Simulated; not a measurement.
# How the conductance of TiC/AlN/NbN changes with thickness, part 3 of 8

Wanted: T(E), the conductance and its decay constant for TiC/AlN/NbN. The lower electrode is TiC rock salt(001), the upper one NbN rock salt(001); the barrier is AlN zinc blende(001) (N and Al faces). In the first transport cell, after relaxation, the nearest pair of electrode and barrier is Ti–N at 2.26 Å, at a slant, at the lower face and N–Al at 3.25 Å, at a slant, at the upper one. All share a net of side 3.087 Å, which strains the lower electrode by +0.8 %, the upper one by -1.2 % and the barrier by -0.8 %, against typed lattice constants near PBE's. The first steps treat the bulk electrodes alone.

PBE DFT, plane waves, PAW files (the session's first sound run).

So far. Step 4 (Relaxing the interfaces): The largest force component on a free atom ends at 0.0083 eV/Å. At one or more of this run's solves the program warned of density in the dipole ramp over its bound, where dipole, forces and levels can be off.

## (5) Transmission over a wide range of energy

This step: PBE DFT, plane waves, PAW files; ballistic transmission by layer matching between semi-infinite leads.

System of this step: TiC/AlN/NbN. The cell holds 56 atoms: 12 C, 12 Ti, 16 N, 4 Al and 12 Nb. Its edges and angles: a = 3.087 Å, b = 3.087 Å, c = 74.570 Å, α = 90.0°, β = 90.0°, γ = 90.0°. Regions: left electrode, 24 atoms (12 C and 12 Ti); barrier, 8 atoms (4 N and 4 Al); right electrode, 24 atoms (12 N and 12 Nb). Vacuum lies along c.

The relaxed core is set between ideal electrode layers (this cell holds 8 atomic planes between the electrodes; where that differs from the relaxed slab, whole periods were copied in or cut out without a new relaxation), which the solver continues as semi-infinite leads. A wide energy window on a coarse mesh (12×12) shows where the Fermi level lies against the barrier's bands; the projected density of states shows how far the metals' states reach in.

File input.yaml:

```yaml
crystal:
  lattice:
    - [3.087, 0.0, 0.0]
    - [0.0, 3.087, 0.0]
    - [0.0, 0.0, 74.5704207575]
  atoms:
    - { symbol: C, position: [0.5, 0.5, 0.0938710004] }
    - { symbol: Ti, position: [0.0, 0.0, 0.0938710004] }
    - { symbol: C, position: [0.0, 0.0, 0.1228191201] }
    - { symbol: Ti, position: [0.5, 0.5, 0.1228191201] }
    - { symbol: C, position: [0.5, 0.5, 0.1517672398] }
    - { symbol: Ti, position: [0.0, 0.0, 0.1517672398] }
    - { symbol: C, position: [0.0, 0.0, 0.1807153595] }
    - { symbol: Ti, position: [0.5, 0.5, 0.1807153595] }
    - { symbol: C, position: [0.5, 0.5, 0.2096634792] }
    - { symbol: Ti, position: [0.0, 0.0, 0.2096634792] }
    - { symbol: C, position: [0.0, 0.0, 0.2386115989] }
    - { symbol: Ti, position: [0.5, 0.5, 0.2386115989] }
    - { symbol: C, position: [0.5, 0.5, 0.2675597185] }
    - { symbol: Ti, position: [0.0, 0.0, 0.2675597185] }
    - { symbol: C, position: [0.0, 0.0, 0.2965078382] }
    - { symbol: Ti, position: [0.5, 0.5, 0.2965078382] }
    - { symbol: C, position: [0.5, 0.5, 0.3254559579] }
    - { symbol: Ti, position: [0.0, 0.0, 0.3254559579] }
    - { symbol: C, position: [0.0, 0.0, 0.3544040776] }
    - { symbol: Ti, position: [0.5, 0.5, 0.3544040776] }
    - { symbol: C, position: [0.5, 0.5, 0.3833521973] }
    - { symbol: Ti, position: [0.0, 0.0, 0.3833521973] }
    - { symbol: C, position: [0.0, 0.0, 0.4115300584] }
    - { symbol: Ti, position: [0.5, 0.5, 0.412311844] }
    - { symbol: "N", position: [0.5, 0.0, 0.4343580901] }
    - { symbol: Al, position: [0.5, 0.5, 0.4494427606] }
    - { symbol: "N", position: [0.0, 0.5, 0.4644214405] }
    - { symbol: Al, position: [0.0, 0.0, 0.4792657285] }
    - { symbol: "N", position: [0.5, 0.0, 0.4941787607] }
    - { symbol: Al, position: [0.5, 0.5, 0.5090228689] }
    - { symbol: "N", position: [0.0, 0.5, 0.5239154195] }
    - { symbol: Al, position: [0.0, 0.0, 0.5393234508] }
    - { symbol: "N", position: [0.5, 0.0, 0.5776950107] }
    - { symbol: Nb, position: [0.0, 0.5, 0.5786797427] }
    - { symbol: "N", position: [0.0, 0.5, 0.607971797] }
    - { symbol: Nb, position: [0.5, 0.0, 0.607971797] }
    - { symbol: "N", position: [0.5, 0.0, 0.6377875173] }
    - { symbol: Nb, position: [0.0, 0.5, 0.6377875173] }
    - { symbol: "N", position: [0.0, 0.5, 0.6676032375] }
    - { symbol: Nb, position: [0.5, 0.0, 0.6676032375] }
    - { symbol: "N", position: [0.5, 0.0, 0.6974189578] }
    - { symbol: Nb, position: [0.0, 0.5, 0.6974189578] }
    - { symbol: "N", position: [0.0, 0.5, 0.727234678] }
    - { symbol: Nb, position: [0.5, 0.0, 0.727234678] }
    - { symbol: "N", position: [0.5, 0.0, 0.7570503983] }
    - { symbol: Nb, position: [0.0, 0.5, 0.7570503983] }
    - { symbol: "N", position: [0.0, 0.5, 0.7868661185] }
    - { symbol: Nb, position: [0.5, 0.0, 0.7868661185] }
    - { symbol: "N", position: [0.5, 0.0, 0.8166818388] }
    - { symbol: Nb, position: [0.0, 0.5, 0.8166818388] }
    - { symbol: "N", position: [0.0, 0.5, 0.846497559] }
    - { symbol: Nb, position: [0.5, 0.0, 0.846497559] }
    - { symbol: "N", position: [0.5, 0.0, 0.8763132793] }
    - { symbol: Nb, position: [0.0, 0.5, 0.8763132793] }
    - { symbol: "N", position: [0.0, 0.5, 0.9061289996] }
    - { symbol: Nb, position: [0.5, 0.0, 0.9061289996] }
kpoints:
  mp_grid: { grid: [10, 10, 1] }
scf:
  occupations: { method: fermi_dirac, width: 0.1 }
  max_iter: 150
hamiltonian:
  xc: pbe
output:
  transmission:
    kmesh: [12, 12]
    e_range: [-2, 3]
    de: 0.1
    leads: [[10, 12], [44, 46]]
  dos: { projected: true, e_range: [-6, 5], de: 0.05 }
  write_potential: true
  write_density: true
  volumetric_format: npy
  elf: true
```

Command:

```bash
dft run input.yaml --threads 4 --pin off --max-ram 12288MiB --backend cpu --events-out ev --progress --plain --runs-dir out
```

Numbers of over 12 decimals in the logs are rounded to 6 here.

Output:

```text
[...]
Crystal: 56 atoms, lattice volume = 710.624 Å³
Basis set: ecut = 420 eV, 13969 PW (Γ)
Bands: 276, of which v1, the nominal top of the filled ones, is band 220 counted from 1 (219 counted from 0)
Symmetry: 4 space group operations
[...]
k-points: 36 of 100
[...]
SCF iter   1: F=—  HF=-95975.474645 eV  |F-HF|=—  |Δ(HF+E_count)|=         —  Δρ=1.01e-2  dr2=2.29e2  ethr=1.77e-3  ⟨swp⟩=8.0  Hψ=45486  notcnv=0
[...]
SCF iter  11: F=-95975.050270 eV  HF=-95975.050270 eV  |F-HF|=4.51e-8  |Δ(HF+E_count)|=   2.37e-9  Δρ=1.62e-6  dr2=5.19e-8  ethr=2.27e-11  ⟨swp⟩=2.1  Hψ=17982  notcnv=0
SCF 1 converged in 11 iterations: F = -95975.050270 eV  dr2 = 5.19e-8
[...]
transmission: 309 of 3087 steps passed
transmission: 618 of 3087 steps passed
[...]
transmission: 3087 of 3087 steps passed
WARN: The output density's exchange-correlation potential varies sharply where the density is thin. Do not read a vacuum level from v_tot or v_xc, or from such a field of the output density. On a cell that repeats whose density bears no net charge and no dipole along the vacuum's axis use v_es (v_loc + v_h of the components); under efield.dipole_correction with no amplitude use v_es + v_field, which holds any externa [...]
SCF converged after 11 iterations
Free energy (F): -95975.050270 eV
[...]
Internal energy: -95974.461467 eV  (E = F + TS)
E sigma→0 (E₀):  -95974.755869 eV
Entropy (-TS):   -0.588803 eV (-10.514 meV/atom)
Fermi energy:    12.849039 eV
[...]
--- Band table (eV; the first three rows and the last of 36) ---
  k-point 0: bands = [... 216 lower, 12.4667, 12.5098, 12.5186, 12.5930, 12.5980, 12.6157, 12.6180, 12.6453, ... 52 higher]
  k-point 1: bands = [... 216 lower, 12.2365, 12.2746, 12.2773, 12.4571, 12.4888, 12.5209, 12.5818, 12.6100, ... 52 higher]
  k-point 2: bands = [... 216 lower, 11.8571, 11.8731, 11.9700, 12.0576, 12.0651, 12.1101, 12.1173, 12.1215, ... 52 higher]
  k-point 35: bands = [... 216 lower, 12.3094, 12.4202, 12.4914, 12.5163, 12.7593, 12.8263, 12.9444, 13.0320, ... 52 higher]
--- Transmission ---
  basis      : 89 plane waves across, 63 finite elements along
  points     : 49, standing for a mesh of 12 x 12
  energies   : 51 from -2.000000 to 3.000000 eV about the Fermi level, 0.100000 eV apart; the leads are filled to 0.000000 eV, and channels, transmission and decay are at 0.000000 eV
  crystal 0  : C1Ti1, at the sites [10, 12], period 2.1587 Å, over 23.75 Å; its Hamiltonian steps by up to 2.3 meV
    offset         : up to 0.0000 Å between an atom of the period and one for which it stands
    channels       : 3.472222e-1 a spin
    conductance    : none, the energies end too early or step too widely for 300 K: set another output.transmission.e_range or a lower de, or, where they end at an eighth of basis.ecutwfc, a higher one
    slowest decay  : 0.0581 /Å at (0.4167, 0.3333)
  crystal 1  : N1Nb1, at the sites [44, 46], period 2.2234 Å, over 24.46 Å; its Hamiltonian steps by up to 10.4 meV
[...]
channels       : 1.958333e0 a spin
[...]
slowest decay  : 0.0164 /Å at (0.4167, 0.3333)
  junction   : crystal 0 to crystal 1, 18.17 to 54.64 Å
    transmission   : 8.244091e-4 a spin
[...]
```

The job ended after 15 min (4 threads of Arm Neoverse V2, shared host; peak memory 9.2 GiB; 59 min of CPU time).

This step gave:

```
free energy                                         : -95975.0503 eV
Fermi energy                                        : 12.85 eV
level to which the leads are filled                 : 0 eV from the Fermi level
transmission at the Fermi level (a spin, zone mean) : 8.24e-4
channels of the lower lead                          : 0.3472
channels of the upper lead                          : 1.958
potential step in the lower lead                    : 2.3 meV
potential step in the upper lead                    : 10.4 meV
```

One spin. Transmission, zone mean against energy, zero at the Fermi level:

energy (eV), transmission, zone mean and a bar:
```
    -2.00     0.0014 
    -1.80     0.0096 ###
    -1.70     0.0097 ###
    -1.50     0.0064 ##
    -1.30     0.0035 #
    -1.00     0.0008 
    -0.80     0.0003 
    -0.60     0.0001 
    -0.30     0.0004 
    -0.10     0.0007 
     0.00     0.0008 
     0.10     0.0009 
     0.40     0.0016 
     0.60     0.0043 #
     0.80     0.0275 ########
     0.90     0.0267 ########
     1.10     0.0113 ###
     1.30     0.0045 #
     1.60     0.0062 ##
     1.80     0.0087 ###
     2.00     0.0289 #########
     2.20     0.0739 #######################
     2.30     0.0513 ################
     2.50     0.0657 ####################
     2.80     0.0860 ##########################
     3.00     0.0982 ##############################
```

One spin. The open channels, zone mean by energy, zero at the Fermi level:

```
energy (eV)  lower lead  upper lead
      -2.00        2.09       0.986
      -1.90        1.87           1
      -1.70        1.65        1.08
      -1.60        1.67        1.19
      -1.50        1.44        1.31
      -1.30        1.22        1.31
      -1.20        1.22        1.25
      -1.10        1.22        1.36
      -0.90       0.972        1.44
      -0.80       0.806        1.58
      -0.60       0.722        1.64
      -0.50       0.611        1.58
      -0.40       0.556        1.86
      -0.20       0.333        1.67
      -0.10       0.264        1.70
       0.00       0.347        1.96
       0.20       0.542        2.04
       0.30       0.486        1.93
       0.40       0.431        2.18
       0.60       0.736        1.99
       0.70       0.722        2.04
       0.80       0.743         2.5
       1.00       0.771        2.54
       1.10       0.965        2.38
       1.20        1.08        2.65
       1.40       0.993        2.51
       1.50        1.05        2.68
       1.60        1.13        2.99
       1.80        1.21        2.63
       1.90        1.21        2.52
       2.10        1.40        2.08
       2.20        1.65        1.88
       2.30        1.60        2.02
       2.50        1.85        1.94
       2.60        1.99        1.66
       2.70        1.74        1.56
       2.90        2.24        1.41
       3.00        2.02        1.49
```

Transmission over k1 and k2. At 0.0000 eV from the Fermi level; zeros and values more than six decades under the largest are shown at that floor.

log10 of the mean of each cell; the least values stand at a floor. Values, 12 rows by 12 columns:
```
-7.7 -2.0 -7.7 -7.7 -7.7 -7.7 -7.7 -7.7 -7.7 -7.7 -7.7 -2.0
-7.7 -7.7 -3.1 -4.4 -7.7 -7.7 -7.7 -7.7 -7.7 -4.4 -3.1 -7.7
-7.7 -7.7 -2.5 -4.7 -7.7 -7.7 -7.7 -7.7 -7.7 -4.7 -2.5 -7.7
-7.7 -7.7 -7.7 -7.7 -6.1 -7.7 -7.7 -7.7 -6.1 -7.7 -7.7 -7.7
-7.7 -7.7 -7.7 -7.7 -7.7 -2.5 -2.3 -2.5 -7.7 -7.7 -7.7 -7.7
-7.7 -7.7 -7.7 -7.7 -7.7 -2.0 -1.7 -2.0 -7.7 -7.7 -7.7 -7.7
-7.7 -7.7 -7.7 -7.7 -7.7 -2.5 -2.3 -2.5 -7.7 -7.7 -7.7 -7.7
-7.7 -7.7 -7.7 -7.7 -6.1 -7.7 -7.7 -7.7 -6.1 -7.7 -7.7 -7.7
-7.7 -7.7 -2.5 -4.7 -7.7 -7.7 -7.7 -7.7 -7.7 -4.7 -2.5 -7.7
-7.7 -7.7 -3.1 -4.4 -7.7 -7.7 -7.7 -7.7 -7.7 -4.4 -3.1 -7.7
-7.7 -2.0 -7.7 -7.7 -7.7 -7.7 -7.7 -7.7 -7.7 -7.7 -7.7 -2.0
-7.7 -7.7 -7.7 -7.7 -7.7 -7.7 -7.7 -7.7 -7.7 -7.7 -7.7 -7.7
```
Columns: k1 (b1) from -0.5 to 0.417; rows upwards: k2 (b2) from -0.5 to 0.417.

Open channels of the lower lead over k1 and k2. At 0.0000 eV from the Fermi level.

Ten even steps from '0' (0.00) to '9' (4.00):
```
020000000002
002200000220
002200000220
000020002000
000005750000
000007970000
000005750000
000020002000
002200000220
002200000220
020000000002
500000000000
```
Columns: k1 (b1) from -0.5 to 0.417; rows upwards: k2 (b2) from -0.5 to 0.417.

Open channels of the upper lead over k1 and k2. At 0.0000 eV from the Fermi level.

Values, 12 rows by 12 columns:
```
2.00 2.00 0.00 2.00 2.00 1.00 1.00 1.00 2.00 2.00 0.00 2.00
0.00 0.00 2.00 2.00 3.00 2.00 3.00 2.00 3.00 2.00 2.00 0.00
2.00 2.00 2.00 3.00 0.00 4.00 2.00 4.00 0.00 3.00 2.00 2.00
2.00 2.00 3.00 0.00 4.00 2.00 2.00 2.00 4.00 0.00 3.00 2.00
2.00 1.00 2.00 4.00 2.00 3.00 3.00 3.00 2.00 4.00 2.00 1.00
0.00 1.00 3.00 2.00 2.00 3.00 4.00 3.00 2.00 2.00 3.00 1.00
2.00 1.00 2.00 4.00 2.00 3.00 3.00 3.00 2.00 4.00 2.00 1.00
2.00 2.00 3.00 0.00 4.00 2.00 2.00 2.00 4.00 0.00 3.00 2.00
2.00 2.00 2.00 3.00 0.00 4.00 2.00 4.00 0.00 3.00 2.00 2.00
0.00 0.00 2.00 2.00 3.00 2.00 3.00 2.00 3.00 2.00 2.00 0.00
2.00 2.00 0.00 2.00 2.00 1.00 1.00 1.00 2.00 2.00 0.00 2.00
2.00 2.00 0.00 2.00 2.00 2.00 0.00 2.00 2.00 2.00 0.00 2.00
```
Columns: k1 (b1) from -0.5 to 0.417; rows upwards: k2 (b2) from -0.5 to 0.417.

Projected DOS an atom over height of the atomic layer and energy from the Fermi level. Layers: TiC TiC TiC TiC TiC TiC TiC TiC TiC TiC TiC TiC N Al N Al N Al N Al NbN NbN NbN NbN NbN NbN NbN NbN NbN NbN NbN NbN; projections on atoms miss part of the total, and the computed bands can run out at the top of the range; a column is the mean of 2 neighbouring layers, the last of those left over.

Values in states/eV, 22 rows by 16 columns, each cell a mean:
```
0.90 0.65 0.63 0.64 0.66 0.67 0.10 0.04 0.04 0.24 1.19 1.03 1.09 1.08 1.04 1.27
0.63 0.46 0.45 0.44 0.45 0.48 0.07 0.02 0.03 0.24 1.01 1.05 1.13 1.15 0.99 1.14
0.45 0.40 0.41 0.41 0.44 0.40 0.09 0.02 0.03 0.26 0.78 0.84 0.79 0.78 0.87 0.94
0.33 0.32 0.32 0.34 0.35 0.36 0.19 0.02 0.03 0.30 0.68 0.64 0.64 0.63 0.66 0.74
0.21 0.19 0.19 0.18 0.20 0.33 0.25 0.02 0.02 0.23 0.55 0.53 0.52 0.52 0.52 0.64
0.14 0.13 0.15 0.15 0.17 0.35 0.33 0.03 0.03 0.35 0.47 0.50 0.49 0.49 0.50 0.66
0.18 0.14 0.15 0.15 0.15 0.29 0.34 0.03 0.03 0.37 0.46 0.44 0.45 0.45 0.45 0.58
0.41 0.27 0.27 0.26 0.25 0.30 0.30 0.03 0.02 0.25 0.41 0.41 0.41 0.40 0.41 0.45
0.50 0.33 0.30 0.30 0.27 0.31 0.18 0.02 0.03 0.33 0.39 0.39 0.38 0.39 0.39 0.36
0.71 0.44 0.44 0.45 0.40 0.36 0.20 0.04 0.05 0.39 0.36 0.27 0.27 0.26 0.27 0.28
0.97 0.62 0.67 0.65 0.61 0.45 0.14 0.04 0.04 0.20 0.27 0.24 0.23 0.23 0.24 0.21
1.38 1.09 1.03 1.04 1.05 0.71 0.18 0.10 0.07 0.06 0.26 0.26 0.29 0.28 0.25 0.25
1.06 1.34 1.33 1.33 1.37 0.97 0.23 0.40 0.40 0.21 0.14 0.18 0.17 0.17 0.18 0.14
0.66 1.16 1.17 1.18 1.13 0.95 0.38 0.91 0.83 0.61 0.16 0.17 0.17 0.18 0.17 0.14
0.47 0.40 0.44 0.44 0.52 0.78 0.64 0.93 0.92 0.64 0.09 0.10 0.09 0.09 0.09 0.09
0.60 0.59 0.53 0.54 0.53 0.58 0.59 0.89 1.06 0.59 0.14 0.09 0.11 0.11 0.09 0.10
0.49 0.62 0.62 0.63 0.65 0.59 0.60 0.68 0.68 0.62 0.19 0.07 0.07 0.07 0.07 0.17
0.32 0.49 0.52 0.50 0.47 0.52 0.58 0.49 0.51 0.57 0.46 0.21 0.19 0.19 0.22 0.43
0.17 0.28 0.28 0.28 0.31 0.39 0.54 0.39 0.38 0.68 0.67 0.29 0.28 0.28 0.30 0.64
0.07 0.18 0.16 0.17 0.18 0.26 0.46 0.42 0.34 0.57 0.82 0.43 0.45 0.44 0.43 0.86
0.02 0.07 0.09 0.08 0.08 0.15 0.35 0.34 0.29 0.44 0.99 0.65 0.65 0.66 0.64 1.00
0.00 0.00 0.00 0.01 0.01 0.08 0.26 0.33 0.19 0.39 1.15 1.20 1.19 1.18 1.19 1.18
```
Columns: height of the atomic layer (Å) from 8.08 to 66.5 (not evenly spaced); rows upwards: energy from the Fermi level (eV) from -6 to 2.1.

Valence density in the ca plane at fractional y = 0.000, with atoms of Ti and C and N and Al and Nb within 0.2 Å of it. It is the smooth field of the valence electrons, not physical close to the nuclei.

Values in units of 1e0 e/Å³, 5 rows by 16 columns, each cell a mean:
```
3.3 3.0 0.8 1.1 1.5 4.9 0.6 1.2 0.3 0.2 0.1 0.1 0.1 0.3 0.1 0.1
0.3 0.3 0.3 0.4 0.2 0.4 0.2 0.4 0.9 1.3 0.1 0.1 0.4 1.9 0.4 0.1
0.2 0.2 0.2 0.2 0.1 0.2 0.2 0.2 1.6 2.3 0.2 0.1 0.5 3.1 0.7 0.1
0.7 0.7 0.4 0.5 0.4 1.0 0.3 0.6 0.6 0.8 0.1 0.1 0.3 1.2 0.3 0.1
4.6 4.2 1.0 1.3 2.1 6.7 0.8 1.4 0.3 0.1 0.1 0.1 0.1 0.2 0.1 0.1
```
Columns run along c (16.0 Å, from fractional 0.32 to 0.53 of the cell), rows up along a (3.1 Å). Atoms in or near the plane, at fractional coordinates: Ti at (0.33, 0.00), C at (0.35, 0.00), Ti at (0.38, 0.00), C at (0.41, 0.00), N at (0.43, 0.50), Al at (0.48, 0.00), N at (0.49, 0.50).

ELF in the ca plane at fractional y = 0.000, with atoms of Ti and C and N and Al and Nb within 0.2 Å of it. It is the smooth field of the valence electrons, not physical close to the nuclei.

Ten even steps from '0' (0.02) to '9' (0.87), each cell a mean:
```
62774585363552764552111000010001442000011000
11688884135412799744676410011038987410011125
01466652100002466347888731001279988841012479
11222221112111222158418851000379616962002478
11234432111111343248658841000379847862002478
01588873012102688636888620011159998630012358
42787884256632787753354200010004875200011002
63771385460363640352000000010000121000010020
```
Columns run along c (16.0 Å, from fractional 0.33 to 0.55 of the cell), rows up along a (3.1 Å). Atoms in or near the plane, at fractional coordinates: C at (0.35, 0.00), Ti at (0.38, 0.00), C at (0.41, 0.00), N at (0.43, 0.50), Al at (0.48, 0.00), N at (0.49, 0.50), Al at (0.54, 0.00).

Electrostatic potential energy in the ca plane at fractional y = 0.000, with atoms of Ti and C and N and Al and Nb within 0.2 Å of it. With pseudopotentials it is smooth inside the atoms' cores, unlike the true potential.

Ten even steps from '0' (-63 eV) to '9' (16 eV), each cell a mean:
```
78877999999977887899999999998999999999998899
87778999999987778999999999876689999999876678
98886479999999889999964688731158974589741147
99972038999999999999830278500027840168610016
99984258999999999999841488610037852378620027
88888789999998789999987899853468987899863368
77778999999987777999999999988889999999988889
78987999999978987899999999999999999999999999
```
Columns run along c (16.0 Å, from fractional 0.47 to 0.69 of the cell; values clipped at the 3rd and 97th percentile), rows up along a (3.1 Å). Atoms in or near the plane, at fractional coordinates: Al at (0.48, 0.00), N at (0.49, 0.50), Al at (0.54, 0.00), N at (0.58, 0.50), Nb at (0.61, 0.50), N at (0.64, 0.50), Nb at (0.67, 0.50).

At the Fermi level the transmission is 8.2e-4, as a zone mean for one spin on this coarse mesh. At the Fermi level the layers of this cell's barrier hold from 0.013 to 0.67 states an eV and atom. In the worse lead the potential repeats within 10 meV, which the program lets pass.

(Continued in part 4 of 8.)

[Logs are printed without paths, hosts, clocks, repeated set-up lines and the standing remarks that a program may print on its own settings, such as how far it seeks lower states.]

[Hosts, paths, dates, database ids (printed as entryN), source tags and the programs' standing remarks are cut or masked in the printed files.]
